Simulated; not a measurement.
## Simulated STM of Pt(110)-(2x1)-Ce surface alloy

Aim: Tersoff-Hamann images and vacuum spectra of Pt(110)-(2x1)-Ce surface alloy.

Main program and level: unnamed code; plane-wave DFT, PBE-D3(BJ), built-in PAW, in the first sound run; inputs show where later runs differ.

Report form: the programs' logs are mostly left out.

**1. The structure**

The cell holds 10 atoms: 9 Pt and 1 Ce. Cell: a = 3.920 Å, b = 5.544 Å, c = 23.932 Å, α = 90.0°, β = 90.0°, γ = 90.0°. Vacuum lies along c.

**2. Relaxing the slab**

The structure is relaxed first, because levels and dipoles at a surface follow the positions of the outer atoms.

File input.yaml:

```yaml
crystal:
  lattice:
    - [3.92, 0.0, 0.0]
    - [0.0, 5.5437171645, 0.0]
    - [0.0, 0.0, 23.9317171645]
  atoms:
    - { symbol: Pt, position: [0.0, 0.0, 0.3551771877] }
    - { symbol: Pt, position: [0.0, 0.5, 0.3551771877] }
    - { symbol: Pt, position: [0.5, 0.25, 0.4130890075] }
    - { symbol: Pt, position: [0.5, 0.75, 0.4130890075] }
    - { symbol: Pt, position: [0.0, 0.0, 0.4710008273] }
    - { symbol: Pt, position: [0.0, 0.5, 0.4710008273] }
    - { symbol: Pt, position: [0.5, 0.25, 0.528912647] }
    - { symbol: Pt, position: [0.5, 0.75, 0.528912647] }
    - { symbol: Pt, position: [0.0, 0.0, 0.5868244668] }
    - { symbol: Ce, position: [0.0, 0.5, 0.6448228123] }
kpoints:
  mp_grid: { grid: [7, 5, 1] }
hamiltonian:
  xc: pbe
  dispersion: d3bj
scf:
  occupations: { method: fermi_dirac, width: 0.1 }
  convergence: { dr2_threshold: 1.0e-08 }
efield:
  axis: 3
  dipole_correction: true
  ramp_position: 0.97
  ramp_width: 0.06
relax:
  f_tol: 0.015
  max_steps: 90
  constraints: [{ sites: [0, 1, 2, 3] }]
output:
  write_potential: true
  write_density: true
  volumetric_format: npy
```

Run with:

```bash
$ dft run input.yaml --threads 4 --pin off --max-ram 6144MiB --backend cpu --events-out ev --progress --plain --runs-dir out
```

Run time: 2.7 min. Hardware: 4 threads of Arm Neoverse V2, shared host; peak memory 1.6 GiB.

This run has no spin polarisation, although Ce can carry a moment.

Relaxation path:

| step | energy less that of the first step (eV) | largest force component (eV/Å) |
| --- | --- | --- |
| 1 | 0.0000 | 2.7880 |
| 2 | -0.8375 | 2.7550 |
| 3 | -1.4943 | 2.5415 |
| 4 | -2.0461 | 2.0176 |
| 5 | -2.3971 | 1.0920 |
| 6 | -2.5067 | 0.3623 |
| 7 | -2.5243 | 0.1577 |
| 8 | -2.5268 | 0.0185 |
| 9 | -2.5268 | 0.0029 |

The run keeps the 4 symmetry operations that it works with, so distortions that break them were not tested.

The atoms that moved most (Å):

| atom | dx | dy | dz | length |
| --- | --- | --- | --- | --- |
| Ce10 | 0.000 | 0.000 | -1.020 | 1.020 |
| Pt8 | 0.000 | -0.026 | 0.186 | 0.188 |
| Pt7 | 0.000 | 0.026 | 0.186 | 0.188 |
| Pt6 | 0.000 | 0.000 | 0.103 | 0.103 |
| Pt9 | 0.000 | 0.000 | -0.066 | 0.066 |
| Pt5 | 0.000 | 0.000 | -0.032 | 0.032 |

Numbers from this step:

```yaml
energy_at_zero_smearing: -119286.6333 eV
work_function_upper_face: 2.692 eV
work_function_lower_face: 5.414 eV
dipole_along_the_normal: 0.3269 e·Å
step_between_the_vacuum_levels: -2.722 eV
```

The relaxation took 9 steps and lowered the energy by 2.5 eV; the largest force on the free atoms ends at 0.0029 eV/Å.

The work function of the upper face is 2.69 eV.

**3. Band densities for the images**

This step: plane-wave DFT, PBE-D3(BJ), built-in PAW; Tersoff-Hamann images.

In the Tersoff-Hamann model the current follows the density of the states between the Fermi level and the bias, at the tip's place. That density is a faint tail, so the mesh is dense, empty bands are added and converged tightly, and narrow windows give the spectrum.

File input.yaml:

```yaml
crystal:
  lattice:
    - [3.92, 0.0, 0.0]
    - [0.0, 5.5437171645, 0.0]
    - [0.0, 0.0, 23.9317171645]
  atoms:
    - { symbol: Pt, position: [0.0, 0.0, 0.3551771877] }
    - { symbol: Pt, position: [0.0, 0.5, 0.3551771877] }
    - { symbol: Pt, position: [0.5, 0.25, 0.4130890075] }
    - { symbol: Pt, position: [0.5, 0.75, 0.4130890075] }
    - { symbol: Pt, position: [0.0, 0.0, 0.469644585] }
    - { symbol: Pt, position: [0.0, 0.5, 0.4752910612] }
    - { symbol: Pt, position: [0.5, 0.2546917729, 0.5366767093] }
    - { symbol: Pt, position: [0.5, 0.7453082271, 0.5366767093] }
    - { symbol: Pt, position: [0.0, 0.0, 0.5840704057] }
    - { symbol: Ce, position: [0.0, 0.5, 0.6022078075] }
kpoints:
  mp_grid: { grid: [16, 12, 1] }
hamiltonian:
  xc: pbe
  dispersion: d3bj
scf:
  occupations: { method: fermi_dirac, width: 0.05 }
  convergence: { dr2_threshold: 1.0e-09 }
  n_extra_bands: 22
efield:
  axis: 3
  dipole_correction: true
  ramp_position: 0.97
  ramp_width: 0.06
output:
  band_densities:
    - { e_range: [-0.2, 0] }
    - { e_range: [-0.7, 0] }
    - { e_range: [-1.5, 0] }
    - { e_range: [0, 0.2] }
    - { e_range: [0, 0.7] }
    - { e_range: [0, 1.5] }
    - { e_range: [-2.0, -1.8] }
    - { e_range: [-1.8, -1.6] }
    - { e_range: [-1.6, -1.4] }
    - { e_range: [-1.4, -1.2] }
    - { e_range: [-1.2, -1.0] }
    - { e_range: [-1.0, -0.8] }
    - { e_range: [-0.8, -0.6] }
    - { e_range: [-0.6, -0.4] }
    - { e_range: [-0.4, -0.2] }
    - { e_range: [0.2, 0.4] }
    - { e_range: [0.4, 0.6] }
    - { e_range: [0.6, 0.8] }
    - { e_range: [0.8, 1.0] }
    - { e_range: [1.0, 1.2] }
    - { e_range: [1.2, 1.4] }
    - { e_range: [1.4, 1.6] }
    - { e_range: [1.6, 1.8] }
    - { e_range: [1.8, 2.0] }
  band_residual_tolerance: 0.0001
  dos: { projected: true, e_range: [-5, 4] }
  write_potential: true
  write_density: true
  volumetric_format: npy
```

The job ended after 4.4 min (4 threads; peak memory 3.9 GiB; 17 min of CPU time).

This step gave:

| Property | Result |
| --- | --- |
| energy at zero smearing | -119286.6348 eV |
| work function, upper face | 2.704 eV |
| work function, lower face | 5.447 eV |
| dipole along the normal | 0.3295 e·Å |
| decay constant at -0.2 V | 0.8344 Å⁻¹ |
| decay constant at -0.7 V | 0.8312 Å⁻¹ |
| decay constant at -1.5 V | 0.8595 Å⁻¹ |
| decay constant at +0.2 V | 0.8462 Å⁻¹ |
| decay constant at +0.7 V | 0.8158 Å⁻¹ |
| decay constant at +1.5 V | 0.5872 Å⁻¹ |
| step between the vacuum levels | -2.744 eV |

Tip height over the top atom over a1 and a2. Constant current at the density 2.158e-03 e/Å^3, sample bias +0.7 V.

Ten even steps from '_' (1.78 Å) to '@' (2.77 Å):
```
++++++======----::::....________....::::----======++++
++++++++======----::::............::::----======++++++
++++++++++++======----::::::::::::----======++++++++++
********++++++++++====================++++++++++******
######**************++++++++++++++++**************####
######################################################
%%%%%%%%%%%%%%%%%%%%%%%%%%%%%%%%%%%%%%%%%%%%%%%%%%%%%%
@@@@@@@@@@@@@@@@@@@@@@%%%%%%%%%%%%@@@@@@@@@@@@@@@@@@@@
@@@@@@@@@@@@@@@@@@@@@@@@@@@@@@@@@@@@@@@@@@@@@@@@@@@@@@
@@@@@@@@@@@@@@@@@@@@@@@@@@@@@@@@@@@@@@@@@@@@@@@@@@@@@@
@@@@@@@@@@@@@@@@@@@@@@@@@@@@@@@@@@@@@@@@@@@@@@@@@@@@@@
@@@@@@@@@@@@@@@@@@@@@@%%%%%%%%%%%%@@@@@@@@@@@@@@@@@@@@
%%%%%%%%%%%%%%%%%%%%%%%%%%%%%%%%%%%%%%%%%%%%%%%%%%%%%%
######################################################
######**************++++++++++++++++**************####
********++++++++++====================++++++++++******
++++++++++++======----::::::::::::----======++++++++++
++++++++======----::::............::::----======++++++
++++++======----::::....________....::::----======++++
++++++======----::::..____________..::::----======++++
```
Columns: a1 from 0 to 0.963; rows upwards: a2 from 0 to 0.95.

Tip height over the top atom over a1 and a2. Constant current at the density 1.354e-03 e/Å^3, sample bias +1.5 V.

Ten even steps from '0' (3.71 Å) to '9' (4.17 Å):
```
333222211100000000111222233
333333222111111111122233333
444444333322222222333344444
555555544443333334444555555
666666665555555555556666666
777777776666666666667777777
888888887777777777778888888
999999888888888888888899999
999999999988888888999999999
999999999998888889999999999
999999999988888888999999999
999999888888888888888899999
888888887777777777778888888
777777776666666666667777777
666666665555555555556666666
555555544443333334444555555
444444333322222222333344444
333333222111111111122233333
333222211100000000111222233
332222111000000000011122223
```
Columns: a1 from 0 to 0.963; rows upwards: a2 from 0 to 0.95.

Tip height over the top atom over a1 and a2. Constant current at the density 5.647e-05 e/Å^3, sample bias -0.2 V.

Ten even steps from '_' (3.75 Å) to '@' (4.21 Å):
```
@@@@@@@@@@%%%%%%####****************####%%%%%%@@@@@@@@
@@@@@@@@%%%%%%####******++++++++******####%%%%%%@@@@@@
%%%%%%%%%%%%####******++++++++++++******####%%%%%%%%%%
%%%%########******++++============++++******########%%
####********++++++======--------======++++++********##
++++++++++++======------::::::::------======++++++++++
==========------::::::::........::::::::------========
------::::::::::........________........::::::::::----
::::::..........________________________..........::::
..............____________________________............
::::::..........________________________..........::::
------::::::::::........________........::::::::::----
==========------::::::::........::::::::------========
++++++++++++======------::::::::------======++++++++++
####********++++++======--------======++++++********##
%%%%########******++++============++++******########%%
%%%%%%%%%%%%####******++++++++++++******####%%%%%%%%%%
@@@@@@@@%%%%%%####******++++++++******####%%%%%%@@@@@@
@@@@@@@@@@%%%%%%####****************####%%%%%%@@@@@@@@
@@@@@@@@@@@@%%%%####****************####%%%%@@@@@@@@@@
```
Columns: a1 from 0 to 0.963; rows upwards: a2 from 0 to 0.95.

Tip height over the top atom over a1 and a2. Constant current at the density 1.634e-03 e/Å^3, sample bias -1.5 V.

Values in Å, 12 rows by 16 columns, each cell a mean:
```
2.79 2.77 2.74 2.69 2.62 2.55 2.47 2.41 2.40 2.43 2.50 2.58 2.65 2.72 2.76 2.78
2.75 2.73 2.70 2.65 2.58 2.51 2.43 2.38 2.36 2.40 2.46 2.54 2.61 2.67 2.72 2.74
2.67 2.66 2.63 2.57 2.51 2.44 2.37 2.32 2.31 2.34 2.40 2.47 2.54 2.60 2.64 2.66
2.53 2.51 2.49 2.45 2.39 2.33 2.27 2.23 2.22 2.25 2.30 2.36 2.41 2.47 2.50 2.52
2.35 2.34 2.33 2.31 2.28 2.24 2.20 2.17 2.16 2.18 2.21 2.25 2.29 2.32 2.34 2.34
2.18 2.19 2.21 2.22 2.21 2.19 2.16 2.14 2.13 2.15 2.17 2.19 2.21 2.22 2.21 2.19
2.27 2.27 2.27 2.26 2.24 2.21 2.18 2.15 2.15 2.16 2.19 2.22 2.25 2.27 2.27 2.27
2.46 2.45 2.43 2.39 2.35 2.29 2.24 2.21 2.20 2.22 2.26 2.31 2.37 2.41 2.44 2.46
2.61 2.60 2.57 2.52 2.46 2.40 2.33 2.28 2.27 2.30 2.36 2.42 2.49 2.55 2.58 2.61
2.72 2.71 2.68 2.63 2.56 2.49 2.41 2.36 2.35 2.38 2.44 2.52 2.59 2.65 2.69 2.72
2.78 2.76 2.73 2.68 2.61 2.54 2.46 2.40 2.39 2.42 2.49 2.57 2.64 2.70 2.74 2.77
2.80 2.78 2.75 2.70 2.63 2.56 2.48 2.42 2.41 2.44 2.51 2.59 2.66 2.73 2.77 2.79
```
Columns: a1 from 0 to 0.963; rows upwards: a2 from 0 to 0.95.

Density over a1 and a2. Constant height 4 Å over the top atom, sample bias -1.5 V.

Ten even steps from '0' (1.03 × 1e-4 e/Å³) to '9' (1.74 × 1e-4 e/Å³):
```
999988766544444444566788999
998887665544333344556678889
888776655443333334455667788
777665544333222233344556677
665554443322222222334445556
444443332221111112223334444
333332221111000011112223333
222221111000000000011112222
111111100000000000000111111
111111100000000000000111111
111111100000000000000111111
222221111000000000011112222
333332221111000011112223333
444443332221111112223334444
665554443322222222334445556
777665544333222233344556677
888776655443333334455667788
998887665544333344556678889
999988766544444444566788999
999988766554444445566788999
```
Columns: a1 from 0 to 0.963; rows upwards: a2 from 0 to 0.95.

Local density of states 4 A over the top atom against energy, zero at the Fermi level; values in e/(Å³ eV):

| energy (eV) | mean over the cell | over Ce (atom 10) | over Pt (atom 9) |
| --- | --- | --- | --- |
| -1.90 | 1.8e-5 | 1.4e-5 | 2.9e-5 |
| -1.70 | 2.2e-5 | 1.9e-5 | 2.9e-5 |
| -1.50 | 3.0e-5 | 2.3e-5 | 3.8e-5 |
| -1.30 | 3.0e-5 | 2.6e-5 | 4.0e-5 |
| -1.10 | 1.9e-5 | 2.1e-5 | 2.1e-5 |
| -0.90 | 4.2e-5 | 4.8e-5 | 3.9e-5 |
| -0.70 | 4.0e-5 | 4.4e-5 | 4.3e-5 |
| -0.50 | 2.7e-5 | 2.6e-5 | 3.1e-5 |
| -0.30 | 2.0e-4 | 1.9e-4 | 2.6e-4 |
| -0.10 | 2.8e-4 | 2.2e-4 | 4.1e-4 |
| 0.10 | 1.1e-4 | 7.0e-5 | 1.3e-4 |
| 0.30 | 3.8e-4 | 4.6e-4 | 2.7e-4 |
| 0.50 | 3.4e-4 | 4.8e-4 | 2.7e-4 |
| 0.70 | 2.1e-4 | 2.0e-4 | 2.0e-4 |
| 0.90 | 1.7e-4 | 1.7e-4 | 2.0e-4 |
| 1.10 | 0.00294 | 0.00363 | 0.00258 |
| 1.30 | 0.00209 | 0.00272 | 0.00181 |
| 1.50 | 0.00499 | 0.00815 | 0.00241 |
| 1.70 | 0.00498 | 0.00792 | 0.00238 |
| 1.90 | 0.00262 | 0.00330 | 0.00205 |

States from -0.7 to 0 eV. Planar mean of the window's density against height over the top atom:

| height over the top atom (Å) | planar mean of the window's density (e/Å³) |
| --- | --- |
| 1.50 | 0.00525 |
| 1.75 | 0.00365 |
| 2.00 | 0.00253 |
| 2.25 | 0.00174 |
| 2.50 | 0.00119 |
| 2.75 | 8.1e-4 |
| 3.00 | 5.5e-4 |
| 3.25 | 3.7e-4 |
| 3.50 | 2.4e-4 |
| 3.75 | 1.6e-4 |
| 4.00 | 1.1e-4 |
| 4.25 | 7.1e-5 |
| 4.50 | 4.6e-5 |
| 4.75 | 3.0e-5 |
| 5.00 | 2.0e-5 |
| 5.25 | 1.3e-5 |
| 5.50 | 8.1e-6 |
| 5.75 | 5.2e-6 |
| 6.00 | 3.3e-6 |
| 6.25 | 2.1e-6 |
| 6.50 | 1.4e-6 |
| 6.75 | 8.7e-7 |
| 7.00 | 5.5e-7 |
| 7.25 | 3.5e-7 |

Projected DOS per atom over height of the atomic layer and energy from the Fermi level. Layers: Pt2 Pt2 Pt2 Pt2 CePt from below.

Ten even steps from '_' (0.1 states/eV) to '@' (12.8 states/eV), each cell a mean:
```
__________
__________
__________
__________
__________
________..
__________
__________
________@@
....____--
....______
......____
..__..____
..........
..____..__
..__......
..__....__
........__
....__..__
__..__..__
__..__..__
__..__..__
```
Columns: height of the atomic layer (Å) from 8.5 to 14.2 (not evenly spaced); rows upwards: energy from the Fermi level (eV) from -4.97 to 3.92.

Band density in the cb plane at fractional x = 0.000, with atoms of Pt and Ce within 0.2 Å of it.

Values in Å⁻³, 8 rows by 16 columns, each cell a mean:
```
0.01 0.09 0.17 0.05 0.08 0.11 0.02 0.02 0.03 0.02 0.00 0.00 0.00 0.00 0.00 0.00
0.00 0.01 0.02 0.00 0.01 0.01 0.00 0.00 0.01 0.01 0.00 0.00 0.00 0.00 0.00 0.00
0.00 0.02 0.04 0.01 0.01 0.03 0.00 0.01 0.02 0.01 0.00 0.00 0.00 0.00 0.00 0.00
0.00 0.05 0.16 0.03 0.02 0.07 0.01 0.04 0.19 0.01 0.00 0.00 0.00 0.00 0.00 0.00
0.00 0.05 0.14 0.02 0.02 0.07 0.01 0.02 0.12 0.01 0.00 0.00 0.00 0.00 0.00 0.00
0.00 0.01 0.02 0.00 0.00 0.01 0.00 0.00 0.01 0.01 0.00 0.00 0.00 0.00 0.00 0.00
0.00 0.02 0.05 0.01 0.01 0.03 0.00 0.00 0.01 0.01 0.00 0.00 0.00 0.00 0.00 0.00
0.01 0.14 0.23 0.07 0.13 0.17 0.03 0.04 0.04 0.02 0.00 0.00 0.00 0.00 0.00 0.00
```
Columns run along c (16.0 Å, from fractional 0.26 to 0.93 of the cell), rows up along b (5.5 Å). Atoms in or near the plane, at fractional coordinates: Pt at (0.36, 0.00), Pt at (0.36, 0.50), Pt at (0.47, 0.00), Pt at (0.48, 0.50), Pt at (0.58, 0.00), Ce at (0.60, 0.50).

Band density in the cb plane at fractional x = 0.000, with atoms of Pt and Ce within 0.2 Å of it.

Ten steps, logarithmic in the rise over the least value, from '0' (0.00 Å⁻³) to '9' (0.73 Å⁻³), each cell a mean:
```
02468999851588887414665554321000000000000000
01346787641367765311333443211000000000000000
01233454320134542100112333211000000000000000
01122222210012221100112332210000000000000000
01234555420124443111122332110000000000000000
01346788741246775311235542100000000000000000
02368999862267876422368863100000000000000000
02468999962267876422479974100000000000000000
01357888851257876321257752100000000000000000
01245666530135654211123432100000000000000000
01123333210012322101112332110000000000000000
01123333210123322100112333210000000000000000
01245676530246654201223343211000000000000000
02357888851478876413554554321000000000000000
12468999961699898415766554321000000000000000
```
Columns run along c (16.0 Å, from fractional 0.26 to 0.93 of the cell), rows up along b (5.5 Å). Atoms in or near the plane, at fractional coordinates: Pt at (0.36, 0.00), Pt at (0.36, 0.50), Pt at (0.47, 0.00), Pt at (0.48, 0.50), Pt at (0.58, 0.00), Ce at (0.60, 0.50).

(Continued in part 2 of 2.)

[Logs are printed without paths, hosts, clocks, repeated set-up lines and the standing remarks that a program may print on its own settings, such as how far it seeks lower states.]

[Hosts, paths, dates, database ids (printed as entryN), source tags and the programs' standing remarks are cut or masked in the printed files.]
